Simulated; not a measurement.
# Li(100) with 4 thermally displaced layers, 2x2: scattering by thermal displacements

How much do lattice vibrations at 80 K scatter the electrons of Li? Layers with random displacements are laid between perfect leads, and the resistance is followed against their length. The measured value for the pure metal at this temperature is 1 µΩ cm (CRC Handbook of Chemistry and Physics, 84th ed., 2003, Electrical Resistivity of Pure Metals).

Calculated with an electronic-structure code; plane-wave DFT, PBE, PAW files; ballistic transport by layer matching (Landauer), zero bias; PAW set soft_1.

## (1) Set-up

The cell holds 56 atoms: 56 Li. Its edges and angles: a = 7.020 Å, b = 7.020 Å, c = 24.570 Å, α = 90.0°, β = 90.0°, γ = 90.0°. It derives from Li. Regions: lead, 40 atoms (40 Li); scattering region, 16 atoms (16 Li). The structure is stacked along c, and the current runs across the ab planes.

## (2) With 4 displaced layers

Each atom of 4 layers is moved at random, by amounts drawn from a normal law 0.1429 Å wide in each direction from the Debye model (344 K) at 80 K. The layers about the cell's end stay perfect and serve as the lead. Disorder leaves little or no symmetry, which makes such runs dear. Energies from -0.05 to 0.05 eV in steps of 0.05 eV are too few for the program's thermal sum, so it prints no conductance; for a metal the transmission near the Fermi level serves, at a fraction of the cost.

Input file input.yaml:

```yaml
crystal:
  lattice:
    - [7.02, 0.0, 0.0]
    - [0.0, 7.02, 0.0]
    - [0.0, 0.0, 24.57]
  atoms:
    - { symbol: Li, position: [0.0, 0.0, 0.0357142857] }
    - { symbol: Li, position: [0.0, 0.5, 0.0357142857] }
    - { symbol: Li, position: [0.5, 0.0, 0.0357142857] }
    - { symbol: Li, position: [0.5, 0.5, 0.0357142857] }
    - { symbol: Li, position: [0.25, 0.25, 0.1071428571] }
    - { symbol: Li, position: [0.25, 0.75, 0.1071428571] }
    - { symbol: Li, position: [0.75, 0.25, 0.1071428571] }
    - { symbol: Li, position: [0.75, 0.75, 0.1071428571] }
    - { symbol: Li, position: [0.0, 0.0, 0.1785714286] }
    - { symbol: Li, position: [0.0, 0.5, 0.1785714286] }
    - { symbol: Li, position: [0.5, 0.0, 0.1785714286] }
    - { symbol: Li, position: [0.5, 0.5, 0.1785714286] }
    - { symbol: Li, position: [0.25, 0.25, 0.25] }
    - { symbol: Li, position: [0.25, 0.75, 0.25] }
    - { symbol: Li, position: [0.75, 0.25, 0.25] }
    - { symbol: Li, position: [0.75, 0.75, 0.25] }
    - { symbol: Li, position: [0.0, 0.0, 0.3214285714] }
    - { symbol: Li, position: [0.0, 0.5, 0.3214285714] }
    - { symbol: Li, position: [0.5, 0.0, 0.3214285714] }
    - { symbol: Li, position: [0.5, 0.5, 0.3214285714] }
    - { symbol: Li, position: [0.2525595817, 0.247310645, 0.3965821573] }
    - { symbol: Li, position: [0.2521355281, 0.7390949882, 0.3949603583] }
    - { symbol: Li, position: [0.7765464792, 0.2692804173, 0.3887638711] }
    - { symbol: Li, position: [0.724238893, 0.7373115476, 0.3930975152] }
    - { symbol: Li, position: [0.9526676542, 0.9955458987, 0.4570388808] }
    - { symbol: Li, position: [0.9850926998, 0.4889201233, 0.4624459564] }
    - { symbol: Li, position: [0.5083798628, 0.0212232044, 0.4635380932] }
    - { symbol: Li, position: [0.5278180926, 0.4864581473, 0.4663302705] }
    - { symbol: Li, position: [0.2683926009, 0.2519138769, 0.5313897269] }
    - { symbol: Li, position: [0.2312357648, 0.7406817418, 0.5369950493] }
    - { symbol: Li, position: [0.7294464669, 0.2457416604, 0.5347881544] }
    - { symbol: Li, position: [0.7610103877, 0.7543699722, 0.5377813089] }
    - { symbol: Li, position: [0.9866895345, 0.9973613608, 0.6117028457] }
    - { symbol: Li, position: [0.0304028661, 0.4743682855, 0.6159485856] }
    - { symbol: Li, position: [0.5273989668, 0.0159057255, 0.6086810617] }
    - { symbol: Li, position: [0.4936092445, 0.5296819895, 0.6185446877] }
    - { symbol: Li, position: [0.25, 0.25, 0.6785714286] }
    - { symbol: Li, position: [0.25, 0.75, 0.6785714286] }
    - { symbol: Li, position: [0.75, 0.25, 0.6785714286] }
    - { symbol: Li, position: [0.75, 0.75, 0.6785714286] }
    - { symbol: Li, position: [0.0, 0.0, 0.75] }
    - { symbol: Li, position: [0.0, 0.5, 0.75] }
    - { symbol: Li, position: [0.5, 0.0, 0.75] }
    - { symbol: Li, position: [0.5, 0.5, 0.75] }
    - { symbol: Li, position: [0.25, 0.25, 0.8214285714] }
    - { symbol: Li, position: [0.25, 0.75, 0.8214285714] }
    - { symbol: Li, position: [0.75, 0.25, 0.8214285714] }
    - { symbol: Li, position: [0.75, 0.75, 0.8214285714] }
    - { symbol: Li, position: [0.0, 0.0, 0.8928571429] }
    - { symbol: Li, position: [0.0, 0.5, 0.8928571429] }
    - { symbol: Li, position: [0.5, 0.0, 0.8928571429] }
    - { symbol: Li, position: [0.5, 0.5, 0.8928571429] }
    - { symbol: Li, position: [0.25, 0.25, 0.9642857143] }
    - { symbol: Li, position: [0.25, 0.75, 0.9642857143] }
    - { symbol: Li, position: [0.75, 0.25, 0.9642857143] }
    - { symbol: Li, position: [0.75, 0.75, 0.9642857143] }
kpoints:
  mp_grid: { grid: [3, 3, 1] }
hamiltonian:
  xc: pbe
  pseudopotentials: { kind: paw, paw: { folder: soft_1 } }
scf:
  occupations: { method: fermi_dirac, width: 0.1 }
output:
  transmission: { leads: [[0, 4]], kmesh: [6, 6], e_range: [-0.05, 0.05], de: 0.05 }
  write_potential: true
  write_density: true
  volumetric_format: npy
  elf: true
```

Launch:

```
$ dft run input.yaml --threads 4 --pin off --max-ram 15360MiB --backend cpu --events-out ev --progress --plain --runs-dir out
```

Numbers of over 12 decimals in the logs are rounded to 6 here.

Log:

```text
Engine: dft, x86_64-unknown-linux-gnu
Pseudopotentials: kind: paw
Pseudopotential: Li, paw, valence charge 3, recommended cutoff 420 eV (normal), soft_1/Li.paw
Functional definition: PBE
  parameter kappa = 0.804
  parameter beta = 0.066725
  exchange = pbe_x(kappa = kappa, mu = beta*pi^2/3)
  correlation = pbe_c(beta = beta)
Crystal: 56 atoms, lattice volume = 1210.819 Å³
Basis set: ecut = 420 eV, 23719 PW (Γ)
Bands: 140, of which v1, the nominal top of the filled ones, is band 84 counted from 1 (83 counted from 0)
Symmetry: 1 space group operations
Space group: P1 (ITA 1), of the structure as read, at distance tolerance 1.1e-4 Å
k-points: 5 of 9 (time reversal used)
Non-local potential: Li, projectors of the file, l = 0: 3, l = 1: 2, l = 2: 1
PAW form: soft (Blöchl's): semilocal exchange-correlation on the pseudo side does not see the compensation charge
PAW one-centre angular grid: Li, 110 points (default); XC on 96 Gauss nodes
Initial density: superposition of atomic densities (chi_scale 0.1, normalization cell)
Initial wavefunctions: pseudopotential atomic-orbital guess
Functional: x = pbe(κ = 0.804, μ = 0.219515), c = pbe(β = 0.066725)
SCF iter   1: F=—  HF=-11463.181724 eV  |F-HF|=—  |Δ(HF+E_count)|=         —  Δρ=4.16e-3  dr2=1.13e0  ethr=3.10e-3  ⟨swp⟩=10.8  Hψ=4380  notcnv=0  defer=59
preconditioner: auto → Kerker (q_TF=auto, 1.963 Å⁻¹)  [metal: Δε(μ)=0.059 eV  Ē_g=3.812 eV  σ=0.100 eV  W_gap=0.15  n_scr=138 (ndim 8)  ℏωp=8.0 eV  f_vac=0.000  D(μ)=26.19/eV (n_scr^D=138)]
SCF iter   2: F=—  HF=-11462.683840 eV  |F-HF|=—  |Δ(HF+E_count)|=   4.98e-1  Δρ=2.89e-3  dr2=4.95e-1  ethr=6.75e-4  ⟨swp⟩=2.2  Hψ=855  notcnv=0  defer=91
SCF iter   3: F=—  HF=-11462.553860 eV  |F-HF|=—  |Δ(HF+E_count)|=   1.30e-1  Δρ=3.87e-4  dr2=1.66e-2  ethr=2.94e-4  ⟨swp⟩=2.0  Hψ=798  notcnv=0  defer=91
SCF iter   4: F=—  HF=-11462.550294 eV  |F-HF|=—  |Δ(HF+E_count)|=   3.57e-3  Δρ=1.75e-4  dr2=9.54e-4  ethr=9.88e-6  ⟨swp⟩=1.0  Hψ=602  notcnv=0  defer=91
SCF iter   5: F=—  HF=-11462.550183 eV  |F-HF|=—  |Δ(HF+E_count)|=   1.11e-4  Δρ=4.46e-5  dr2=6.49e-5  ethr=5.68e-7  ⟨swp⟩=1.2  Hψ=603  notcnv=0  defer=91
SCF iter   6: F=—  HF=-11462.550227 eV  |F-HF|=—  |Δ(HF+E_count)|=   4.41e-5  Δρ=6.74e-6  dr2=1.90e-6  ethr=3.86e-8  ⟨swp⟩=2.0  Hψ=1145  notcnv=0  defer=98
SCF iter   7: F=-11462.550227 eV  HF=-11462.550227 eV  |F-HF|=3.49e-8  |Δ(HF+E_count)|=   1.45e-7  Δρ=1.59e-6  dr2=9.06e-8  ethr=5.95e-11  ⟨swp⟩=12.6  Hψ=3089  notcnv=0
SCF 1 converged in 7 iterations: F = -11462.550227 eV  dr2 = 9.06e-8
  greatest PAW one-centre occupation: 1.000 electrons in one spin orbital (limit 2), on the Li atom at site 22 (counted from 0), in its partial waves of l = 0
transmission: 72 of 640 steps passed
transmission: 132 of 640 steps passed
[...]
transmission: 640 of 640 steps passed
SCF converged after 7 iterations
Free energy (F): -11462.550227 eV
Harris-Foulkes:  -11462.550227 eV  (|F-HF|=3.49e-8)
Internal energy: -11461.686980 eV  (E = F + TS)
E sigma→0 (E₀):  -11462.118603 eV
Entropy (-TS):   -0.863247 eV (-15.415 meV/atom)
Fermi energy:    0.766729 eV
--- Per-component energies (eV) ---
  E_band       = -5161.639414
  E_kinetic    = 866.559625
  E_local      = -7970.897511  (includes V_loc(G=0)·N_el)
  E_nonlocal   = -1109.905888
  E_hartree    = 2304.710872
  E_xc         = -455.502634
  E_vxc        = -587.422903  (∫ρ·V_xc dr)
  E_paw        = -1344.358918  (= ΣΔE_a)
  E_vpaw       = -969.404823  (= ΣTr[D̂ρ^β])
  E_aug_tail   = 0.014360  (compensation charges beyond the density's cutoff)
  E_ewald      = -3752.306887
  E_smearing   = -0.863247  (= −TS)
  E_closure    = -0.000000  (closes the sum)
  Σ components = -11462.550227   (vs F -11462.550227, Δ=0.00e0)
--- Band table (eV; the first three rows and the last of 5) ---
  k-point 0: bands = [... 80 lower, 0.3537, 0.3654, 0.3899, 0.4053, 0.4228, 0.9268, 0.9303, 0.9327, ... 52 higher]
  k-point 1: bands = [... 80 lower, 0.6110, 0.6249, 0.6346, 0.6531, 0.7456, 0.7464, 0.7762, 0.7826, ... 52 higher]
  k-point 2: bands = [... 80 lower, 0.6086, 0.6228, 0.6359, 0.6445, 0.7463, 0.7492, 0.7779, 0.7895, ... 52 higher]
  k-point 4: bands = [... 80 lower, 0.2725, 0.2951, 0.8512, 0.8754, 1.0472, 1.0685, 1.4060, 1.4174, ... 52 higher]
--- Transmission ---
  basis      : 437 plane waves across, 32 finite elements along
  points     : 20, standing for a mesh of 6 x 6
  energies   : 3 from -0.050000 to 0.050000 eV about the Fermi level, 0.050000 eV apart; the leads are filled to 0.000000 eV, and channels, transmission and decay are at 0.000000 eV
  crystal 0  : Li4, at the sites [0, 4], period 1.7550 Å, over 17.55 Å; its Hamiltonian steps by up to 6.7 meV
    offset         : up to 0.0000 Å between an atom of the period and one for which it stands
    channels       : 4.777778e0 a spin
    conductance    : none, the energies end too early or step too widely for 300 K: set another output.transmission.e_range or a lower de, or, where they end at an eighth of basis.ecutwfc, a higher one
  junction   : crystal 0 to crystal 0, 0.70 to 23.51 Å
    transmission   : 4.496626e0 a spin
    conductance    : none, the energies end too early or step too widely for 300 K: set another output.transmission.e_range or a lower de, or, where they end at an eighth of basis.ecutwfc, a higher one
```

The job ended after 6.9 min (4 threads of AMD EPYC 9R14 (Zen 4), shared host; peak memory 3.2 GiB).

Numbers from this step:

```yaml
free_energy: -11462.5502 eV
energy_at_zero_smearing: -11462.1186 eV
fermi_energy: 0.7667 eV
cell_area: 49.28 Å²
transmission_per_spin_nearest_the_fermi_level: 4.497
open_channels_per_spin_nearest_the_fermi_level: 4.778
step_of_the_lead_s_potential: 6.7 meV
```

Per spin. Table of transmission, zone mean by energy, zero at the Fermi level:

```
energy (eV)  transmission, zone mean
    -0.0500                     4.51
     0.0000                     4.50
     0.0500                     4.72
```

Per spin. Table of open channels, zone mean, lead by energy, zero at the Fermi level:

```
energy (eV)  open channels, zone mean, lead
    -0.0500                            4.69
     0.0000                            4.78
     0.0500                            4.92
```

Transmission over k1 and k2. At 0.0000 eV from the Fermi level.

Ten even steps from '0' (2.09) to '9' (5.65):
```
557975
569797
197779
579796
557975
555055
```
Columns: k1 (b1) from -0.5 to 0.333; rows upwards: k2 (b2) from -0.5 to 0.333.

Open channels over k1 and k2. At 0.0000 eV from the Fermi level.

Ten even steps from '_' (3.00) to '@' (6.00):
```
----**@@**--
--**@@**@@**
--@@******@@
--**@@**@@**
----**@@**--
------__----
```
Columns: k1 (b1) from -0.5 to 0.333; rows upwards: k2 (b2) from -0.5 to 0.333.

Valence density in the ca plane at fractional y = 0.000, with atoms of Li within 0.2 Å of it. It is the smooth field of the valence electrons, not physical close to the nuclei.

Ten steps, logarithmic in the rise over the least value, from '0' (0.0 e/Å³) to '9' (8.0 e/Å³), each cell a mean:
```
87300000168610000179820000004895000001686100
32000000013100000058610000001441000000131000
00000000000000000012100000000000000000000000
00000000000000000000000000000000000000000000
00000000000000000000000000000000000000000000
00000000000000000000000000000000000000000000
00000000000000000000000000000100000000000000
32000000023100000003310000002651000000231000
87300000168610000038840000005994000001686100
98400000289710000048850000004873000002897200
65100000046400000014410000000220000000464000
00000000000000000000000000000000000000000000
00000000000000000000000000000000000000000000
00000000000000000000000000000000000000000000
00000000000000000000000000000000000000000000
00000000000000000000000000000000000000000000
00000000001000000000000000000000000000010000
65100000046400000001000000000441000000464000
98400000289710000047500000004895000002897200
```
Columns run along c (16.0 Å, from fractional 0.17 to 0.83 of the cell), rows up along a (7.0 Å). Atoms in or near the plane, at fractional coordinates: Li at (0.18, 0.00), Li at (0.18, 0.50), Li at (0.32, 0.00), Li at (0.32, 0.50), Li at (0.46, 0.95), Li at (0.46, 0.51), Li at (0.61, 0.99), Li at (0.61, 0.53), Li at (0.75, 0.00), Li at (0.75, 0.50).

ELF in the ca plane at fractional y = 0.000, with atoms of Li within 0.2 Å of it. It is the smooth field of the valence electrons, not physical close to the nuclei.

Ten even steps from '0' (0.31 × 1e-1) to '9' (9.76 × 1e-1), each cell a mean:
```
86004651059402552069800455301893036520584025
00025663001004663037501566510110156630000036
11356665311135665100003666652001466653111356
55566666655566666421246666666556666666555666
66666666666666666665566667777667776666666666
55566666654556666655556667765445666665545666
11256665310135666420024666630001466653101356
10025663001003565101101566400330156630010036
87004651059402554017820466303992046510584025
98104651079701554018920366302871046510796015
43015652015102565101200455410000256520241025
00146664100014665410003555531002456641000256
33466666533356666543345555554445566665334566
66666666665666666665555555555555666666666666
66666666665566666666655555555555666666666666
33466666532345666655555555554334566665333566
00146664100014666432234555431001366641000146
43015652025102565100003555410220046520251025
98104651079701553026301455301893036510796015
```
Columns run along c (16.0 Å, from fractional 0.17 to 0.83 of the cell), rows up along a (7.0 Å). Atoms in or near the plane, at fractional coordinates: Li at (0.18, 0.00), Li at (0.18, 0.50), Li at (0.32, 0.00), Li at (0.32, 0.50), Li at (0.46, 0.95), Li at (0.46, 0.51), Li at (0.61, 0.99), Li at (0.61, 0.53), Li at (0.75, 0.00), Li at (0.75, 0.50).

Electrostatic potential energy in the ca plane at fractional y = 0.000, with atoms of Li within 0.2 Å of it. With pseudopotentials it is smooth inside the atoms' cores, unlike the true potential.

Ten even steps from '0' (-33 eV) to '9' (4 eV), each cell a mean:
```
01589999720279999710058999984003899997202799
56899999865789999730269999997447899998657899
88999999998999999876789999999888999999989999
99999999999999999998999999999999999999999999
99999999999999999999999999999999999999999999
99999999999999999999999999999999999999999999
88999999998999999998899999998778999999989999
56899999865689999975579999986336899998656899
01589999720279999851048999983004899997202799
00589999610169999840038999984115899996101699
23799999742489999974478999997668999998424899
78899999987899999998889999999889999999878999
99999999999999999999999999999999999999999999
99999999999999999999999999999999999999999999
99999999999999999999999999999999999999999999
99999999999999999999999999999999999999999999
78899999987899999999999999999888999999878999
23799999742489999987789999997446899998424899
00589999610169999841379999984003899996101699
```
Columns run along c (16.0 Å, from fractional 0.17 to 0.83 of the cell; values clipped at the 3rd and 97th percentile), rows up along a (7.0 Å). Atoms in or near the plane, at fractional coordinates: Li at (0.18, 0.00), Li at (0.18, 0.50), Li at (0.32, 0.00), Li at (0.32, 0.50), Li at (0.46, 0.95), Li at (0.46, 0.51), Li at (0.61, 0.99), Li at (0.61, 0.53), Li at (0.75, 0.00), Li at (0.75, 0.50).

Over the solved energies the transmission per spin lies between 4.50 and 4.72, out of 4.80 channels of the lead on average (up to 4.92).

[end of part 1 of 2]

[Logs are printed without paths, hosts, clocks, repeated set-up lines and the standing remarks that a program may print on its own settings, such as how far it seeks lower states.]

[Hosts, paths, dates, database ids (printed as entryN), source tags and the programs' standing remarks are cut or masked in the printed files.]
